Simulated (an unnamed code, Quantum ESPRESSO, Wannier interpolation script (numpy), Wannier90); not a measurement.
# Spin Hall response of free-standing triangular V monolayer, spacing 2.68 A, part 2 of 2

How well does free-standing triangular V monolayer, spacing 2.68 A turn a charge current into a spin current?

Quantum ESPRESSO and Wannier90; PBE, plane waves, spinors with spin–orbit coupling; Wannier interpolation.

So far. Step 2 (Self-consistent run): The moments are lost.

### 6. Wannier90

Level of this step: PBE plane-wave DFT on spinors with spin-orbit coupling, PseudoDojo norm-conserving fully relativistic potentials; Wannier functions (Wannier90).

Wannier90 first disentangles the subspace, then fixes the gauge.

Contents of w.win:

```
num_wann = 18
num_bands = 81
exclude_bands = 1-8
dis_win_max = 29.79
dis_froz_max = 1.85
dis_num_iter = 200
dis_conv_tol = 1e-7
dis_mix_ratio = 0.8
num_iter = 200
conv_tol = 1e-6
conv_window = 4
num_print_cycles = 50
guiding_centres = true
spinors = true
spn_formatted = true
write_u_matrices = true
begin projections
f=0.000000,0.000000,0.500000:s;p;d
end projections
begin unit_cell_cart
ang
 2.68000000 0.00000000 0.00000000
 -1.34000000 2.32094800 0.00000000
 0.00000000 0.00000000 14.00000000
end unit_cell_cart
begin atoms_frac
V 0.00000000 0.00000000 0.50000000
end atoms_frac
mp_grid = 6 6 1
begin kpoints
 0.0000000000 0.0000000000 0.0000000000
 0.0000000000 0.1666666667 0.0000000000
 0.0000000000 0.3333333333 0.0000000000
 ... (the rest of the uniform mesh)
end kpoints
```

Started as:

```bash
$ OMP_NUM_THREADS=1 mpirun -n 2 wannier90.x w > wannier90.out
```

Log:

```text
[excerpt: banners, tables of k-points and intermediate centres left out]
                                    SYSTEM
                                    ------
                              Lattice Vectors (Ang)
                    a_1     2.680000   0.000000   0.000000
                    a_2    -1.340000   2.320948   0.000000
                    a_3     0.000000   0.000000  14.000000
                   Unit Cell Volume:      87.08197  (Ang^3)
                        Reciprocal-Space Vectors (Ang^-1)
                    b_1     2.344472   1.353582  -0.000000
                    b_2     0.000000   2.707163   0.000000
                    b_3     0.000000  -0.000000   0.448799
 *----------------------------------------------------------------------------*
 |   Site       Fractional Coordinate          Cartesian Coordinate (Ang)     |
 +----------------------------------------------------------------------------+
 | v    1   0.00000   0.00000   0.50000   |    0.00000   0.00000   7.00000    |
 *----------------------------------------------------------------------------*
                                ------------
                                K-POINT GRID
                                ------------
             Grid size =  6 x  6 x  1      Total points =   36
 *---------------------------------- MAIN ------------------------------------*
 |  Number of Wannier Functions               :                18             |
 |  Number of Objective Wannier Functions     :                18             |
 |  Number of input Bloch states              :                81             |
 |  Output verbosity (1=low, 5=high)          :                 1             |
[... cut ...]
 +---------------------------------------------------------------------+<-- DIS
[... further iterations ...]
             <<<      Delta < 1.000E-07  over  3 iterations     >>>
             <<< Disentanglement convergence criteria satisfied >>>
        Final Omega_I    16.77909567 (Ang^2)
 +----------------------------------------------------------------------------+
 Writing checkpoint file w.chk... done
 *------------------------------- WANNIERISE ---------------------------------*
[... further iterations ...]
 Initial State
[... further iterations ...]
    100    -0.616E-03     0.0345104803       22.3468149511       3.09  <-- CONV
    150    -0.337E-03     0.0161421813       22.3251373013       3.45  <-- CONV
    200    -0.101E-02     0.0309730649       22.2956637212       3.80  <-- CONV
 Final State
  WF centre and spread    1  ( -0.039581, -0.552917,  6.678854 )     1.48960482
  WF centre and spread    2  ( -0.196653, -0.597242,  6.713294 )     1.61825673
  WF centre and spread    3  (  0.050387, -0.114290, -6.000996 )     1.47898244
  WF centre and spread    4  ( -0.065731, -0.003126, -5.985981 )     1.48783117
  WF centre and spread    5  (  0.027286,  0.538812, -6.849966 )     1.41887740
  WF centre and spread    6  (  0.025658,  0.166133,  6.950768 )     0.83180477
  WF centre and spread    7  ( -0.554554,  0.018581, -6.960170 )     1.42865691
  WF centre and spread    8  ( -0.501817,  0.357440,  6.854824 )     1.56339829
  WF centre and spread    9  ( -0.091044,  0.203505,  6.087097 )     1.45099277
  WF centre and spread   10  (  0.116680,  0.128892,  6.079666 )     1.44797552
  WF centre and spread   11  (  0.040658, -0.003154, -6.867984 )     0.89817594
  WF centre and spread   12  ( -0.046679, -0.014543, -6.883765 )     0.87688704
  WF centre and spread   13  ( -0.001665, -0.075602, -6.882780 )     0.87429688
  WF centre and spread   14  (  0.017672, -0.037276, -6.737058 )     1.10858991
  WF centre and spread   15  (  0.566950, -0.014561,  6.797022 )     1.49012321
  WF centre and spread   16  (  0.635509,  0.057982, -6.945741 )     1.52837548
  WF centre and spread   17  (  0.001341,  0.000206,  6.999931 )     0.60153596
  WF centre and spread   18  (  0.012610, -0.063251,  6.956259 )     0.70129849
  Sum of centres and spreads ( -0.002974, -0.004413,  0.003275 )    22.29566373
         Spreads (Ang^2)       Omega I      =    16.779095667
        ================       Omega D      =     0.081877719
                               Omega OD     =     5.434690335
    Final Spread (Ang^2)       Omega Total  =    22.295663721
 Writing checkpoint file w.chk... done
 *---------------------------------------------------------------------------*
 |                               PLOTTING                                    |
 *---------------------------------------------------------------------------*
 *===========================================================================*
 *===========================================================================*
 All done: wannier90 exiting
```

This step gave:

- gauge-invariant spread: 16.78 Å²
- diagonal spread: 0.08188 Å²
- off-diagonal spread: 5.435 Å²
- total spread: 22.30 Å²

### 7. Berry-phase sums

Now the model is summed over the zone. Several meshes show the convergence; the finer ones use the symmetry of the state to skip equivalent points.

A script takes Wannier90's subspace and gauge as they are, with no iterations of its own, and reads the exact spin matrices. Pairs of states closer than 0.02 eV are damped in the spin and orbital sums (the key broadening serves the optics alone). Meshes are rounded to multiples of the Wannier mesh, and the results are averaged over the point group, which imposes its zeros and equalities. The key l_leaves_out drops the listed p shells from the orbital operator. The cell holds 14.0 Å along the normal, vacuum included. Logs give S/cm of that cell; tables and results give the sheet's conductance, and components with a current or field along the normal have no meaning. The axis is that of the majority spin, which the programs print as a positive magnetization.

Contents of berry.in:

```
seed = w
model = wannier90
reduce_mesh = true
fermi_energy = -1.14804
temperature = 300
threads = 2
electrons = 5
meshes = 72 72 1  150 150 1  228 228 1
outer_window = -5.82 29.79
frozen_window = -5.82 1.85
l_leaves_out = 2  # p shells of the metals
broadening = 0.2
```

Started as:

```bash
$ python berry.py berry.in
```

Log:

```text
Wannier interpolation of Berry-phase quantities

 bands 81, functions 18, k-points 36 (6 6 1), neighbours 8
 states in the outer window: 60 to 80; frozen: 10 to 14
 subspace: Omega_I = 16.7791 A^2 [...]; least singular value of the projections 1.40e-01; [...]; share on the trial orbitals 0.9800
 total spread 22.2957 A^2
   n      centre (A)                     spread (A^2)
   1   -0.0396   -0.5529    6.6789     1.4896
   2   -0.1967   -0.5972    6.7133     1.6183
   3    0.0504   -0.1143    7.9990     1.4790
   4   -0.0657   -0.0031    8.0140     1.4878
   5    0.0273    0.5388    7.1500     1.4189
   6    0.0257    0.1661    6.9508     0.8318
[...]
sums are averaged over 48 operations of the point group (24 with time reversal)
 Fermi level of the model for 5 electrons at 300 K: -1.1640 eV (-16 meV from the typed one)
 model ready after 1 s

 anomalous Hall conductivity at the Fermi level (S/cm)
   mesh            T = 0: yz          zx          xy    |  T: yz          zx          xy       seconds   points summed
   72   72    1          0.0         0.0         0.0  |         0.0         0.0         0.0       1.3      5184
  150  150    1          0.0         0.0         0.0  |         0.0         0.0         0.0       0.7      2340
  228  228    1          0.0         0.0         0.0  |         0.0         0.0         0.0       1.3      5040
 mesh 72 72 1: spin Hall z:xy x:yz y:zx     -54.1       2.0       2.8; orbital    1267.1    -622.3    -212.7; Nernst   0.000   0.000   0.000
 mesh 150 150 1: spin Hall z:xy x:yz y:zx     -53.4       1.9       2.7; orbital    1251.8    -618.4    -206.6; Nernst   0.000   0.000   0.000
 mesh 228 228 1: spin Hall z:xy x:yz y:zx     -52.5       1.9       2.7; orbital    1251.8    -618.3    -206.7; Nernst   0.000   0.000   0.000
 largest part removed by the averaging on the shifted mesh 72 72 1 (noise of model and mesh): ahc 0, shc 9, ohc 104

 at the Fermi level, T = 300 K: states below 5.000, density of states 2.382 /eV a cell
[...]
plasma energies xx yy zz (eV):    4.231    4.231    0.000
[...]
spin Hall conductivity ((hbar/e) S/cm); rows current, columns field
   x         0.0        0.0        0.0
             0.0        0.0        1.9
             0.0       -2.7        0.0
   y         0.0        0.0       -1.9
             0.0        0.0        0.0
             2.7        0.0        0.0
   z         0.0      -52.5        0.0
            52.5        0.0        0.0
             0.0        0.0        0.0
 orbital (atom-centred) Hall conductivity ((hbar/e) S/cm); rows current, columns field
   x         0.0        0.0        0.0
             0.0        0.0     -618.3
             0.0      206.7        0.0
   y         0.0        0.0      618.3
             0.0        0.0        0.0
          -206.7        0.0        0.0
   z         0.0     1251.8        0.0
         -1251.8        0.0        0.0
             0.0        0.0        0.0
[...]
done after 4 s
```

Elapsed: 4.8 s, on 2 threads; peak memory 0.2 GiB; 8.3 s of CPU time.

The model could not be held against a path, so its sums are not taken as properties.

Numbers from this step:

* least singular value of the projections: 0.1399

### 8. Results

- Hall conductivities: none obtained

What this shows: No Hall value is taken from this chain: the model could not be checked on a path, as told above.

[Logs and program files are shortened in this print: banners, set-up blocks, solver, clock and traceback lines can be left out without a mark of their own.]

[Logs are printed without paths, hosts, clocks, repeated set-up lines and the standing remarks that a program may print on its own settings, such as how far it seeks lower states.]

[Hosts, paths, dates, database ids (printed as entryN), source tags and the programs' standing remarks are cut or masked in the printed files.]

[Where a cell is said to come from a database of computed structures, the database is the Materials Project.]

[Lattice constants of own cells that a recipe calls measured were typed without a cited source.]

[This study's Quantum ESPRESSO runs used version 7.5.]
